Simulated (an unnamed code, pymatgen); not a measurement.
## From a powder pattern to the unit cell

The list is the powder pattern of one crystalline phase, taken with neutrons of λ = 1.594 Å. Its formula is LuZrSn3.

The pattern is calculated, not measured: kinematic powder neutron diffraction, constant wavelength, bound coherent scattering lengths of natural elements, Lorentz factor 1/(sin² θ cos θ), nuclear scattering alone (pymatgen; isotropic B of 0.51 Å² (Lu), 0.61 Å² (Sn) and 0.53 Å² (Zr)). Listed are the 25 strongest lines between 0° and 70°.

| 2θ (°) | d (Å) | I |
| --- | --- | --- |
| 13.106 | 6.9840 | 11.3 |
| 21.585 | 4.2563 | 18.9 |
| 26.387 | 3.4920 | 7.7 |
| 28.624 | 3.2241 | 18.8 |
| 29.218 | 3.1599 | 8.1 |
| 32.143 | 2.8790 | 88.4 |
| 39.322 | 2.3688 | 6.2 |
| 39.773 | 2.3430 | 100.0 |
| 40.041 | 2.3280 | 28.8 |
| 41.795 | 2.2344 | 67.0 |
| 43.988 | 2.1281 | 4.2 |
| 47.514 | 1.9784 | 8.3 |
| 50.107 | 1.8821 | 9.1 |
| 50.331 | 1.8743 | 6.6 |
| 51.441 | 1.8365 | 12.5 |
| 51.879 | 1.8220 | 3.5 |
| 58.726 | 1.6254 | 5.9 |
| 59.261 | 1.6120 | 56.4 |
| 60.589 | 1.5800 | 34.2 |
| 62.869 | 1.5282 | 14.6 |
| 65.861 | 1.4661 | 5.9 |
| 67.239 | 1.4395 | 5.5 |
| 68.355 | 1.4188 | 3.9 |
| 68.724 | 1.4121 | 4.4 |
| 69.583 | 1.3968 | 4.2 |

**Task.** Index the lines, give the cell and say what the absences tell of the space group.

The lines index on tetragonal axes, where 1/d² = (h² + k²)/a² + l²/c². Least squares over the listed lines gives 1/a² = 0.050075 and 1/c² = 0.005125 Å⁻².

| 2θ (°) | 1/d² obs | hkl | 1/d² calc |
| --- | --- | --- | --- |
| 13.106 | 0.02050 | 002 | 0.02050 |
| 21.585 | 0.05520 | 101 | 0.05520 |
| 26.387 | 0.08201 | 004 | 0.08201 |
| 28.624 | 0.09620 | 103 | 0.09620 |
| 29.218 | 0.10015 | 110 | 0.10015 |
| 32.143 | 0.12065 | 112 | 0.12065 |
| 39.322 | 0.17821 | 105 | 0.17821 |
| 39.773 | 0.18216 | 114 | 0.18216 |
| 40.041 | 0.18452 | 006 | 0.18452 |
| 41.795 | 0.20030 | 200 | 0.20030 |
| 43.988 | 0.22081 | 202 | 0.22080 |
| 47.514 | 0.25550 | 211 | 0.25550 |
| 50.107 | 0.28230 | 204 | 0.28231 |
| 50.331 | 0.28467 | 116 | 0.28467 |
| 51.441 | 0.29650 | 213 | 0.29650 |
| 51.879 | 0.30122 | 107 | 0.30122 |
| 58.726 | 0.37851 | 215 | 0.37851 |
| 59.261 | 0.38481 | 206 | 0.38482 |

(The table shows the first 18 lines; the rest index alike.) Cell: a = 4.4688 Å, c = 13.9679 Å; volume 278.9 Å³.

All indices obey h+k+l=2n, so the lattice is body-centred (I). The space group sets no further condition on zones or rows. Absences alone leave I4, I-4, I4/m, I422, I4mm, I-4m2, I-42m and I4/mmm; intensities must choose among them.

In the model, 2 formula units of LuZrSn3 fill the cell, 27.9 Å³ a site, density 7.41 g/cm³.

The structure behind the pattern is LuZrSn3 in I4mm (no. 107):

| site | atom | x | y | z |
| --- | --- | --- | --- | --- |
| 2a | Lu | 1/2 | 1/2 | 0.4522 |
| 4b | Sn | 0 | 1/2 | 0.2789 |
| 2a | Sn | 0 | 0 | 0.4436 |
| 2a | Zr | 1/2 | 1/2 | 0.1437 |

The structure is made up (other elements in a known structure type) and was relaxed with DFT (PBE) in that symmetry; it need not be stable.

Wall times of the underlying runs (LuZrSn3), all on 4 threads of Arm Neoverse V1, shared host:

| program | run | level | atoms | k-mesh | cutoff | wall time |
| --- | --- | --- | --- | --- | --- | --- |
| pymatgen | neutron powder pattern | – | – | – | – | 1.6 s |
| unnamed code | cell relaxation | PBE | 5 | 8×8×8 | 420 eV | 3 min |

[A formula made up here can match a known compound.]
